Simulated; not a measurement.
Records of electronic-structure calculations.

## Tl2Se (model cell, started as cuprite): phonons and vibrational spectra

The structure is cubic, space group Pn-3m (No. 224). Conventional cell: a = 6.873 Å, b = 6.873 Å, c = 6.873 Å, α = 90.00°, β = 90.00°, γ = 90.00°. Se has 4 Tl at 2.98 Å nearest. Tl has 2 Se at 2.98 Å nearest. Farther neighbours and most contacts between anions are not listed.

* method: DFT PBEsol, scalar-relativistic, plane waves, PAW
* program: unnamed code
* settings of one run: cutoff 420 eV, 6×6×6 k-mesh, 2×2×2 q-mesh, Methfessel-Paxton occupations, smearing width 0.2 eV
* cost: 2 runs, 5.2 min in all on 8 threads of Arm Neoverse V2, shared host (the runs of this entry)
* notes: The structure was built from a prototype and need not be the compound’s stable phase. The program’s warnings: field response mesh resolution, phonon interpolation lacks quadrupole term and vibrations at or below zero. With no gap, or one that is small against the smearing, the frequencies hang on the k mesh and the smearing, most of all near Kohn anomalies. The program warns that the interpolation holds no quadrupole term, so branches close to Γ can be off in this crystal. In this run the field response is not settled by the k meshes in reach, so its dielectric tensor, Born charges and longitudinal modes are rough. The program warns that the k mesh may not settle the response. Spin-orbit coupling is left out, which can matter for the heavy elements here. The starting cell was built on a prototype and not taken from a measurement, so the phase need not exist. These are harmonic frequencies at zero temperature: anharmonic shifts, linewidths and thermal expansion are left out.
* space group (within 0.01 Å): Pn-3m
* volume per atom: 54.1 Å³
* electronic character: no gap on this mesh
* highest optical mode at the zone centre (no LO-TO term): 81.0 cm⁻¹
* lowest optical zone-centre mode: -80.9 cm⁻¹
* lowest mode on the q mesh (acoustic modes at Γ apart): -80.9 cm⁻¹
* highest frequency on the path or at a solved wavevector: 99.5 cm⁻¹
* imaginary modes on the 2×2×2 q mesh: yes

Modes are clearly imaginary (beyond 10i cm⁻¹) at 4 of the 4 irreducible wavevectors, most at Γ (80.9i cm⁻¹), so this structure is not a minimum of the energy. The optical modes at Γ span -81 to 81 cm⁻¹ (negative means imaginary).

[Hosts, paths, dates, database ids (printed as entryN), source tags and the programs' standing remarks are cut or masked in the printed files.]
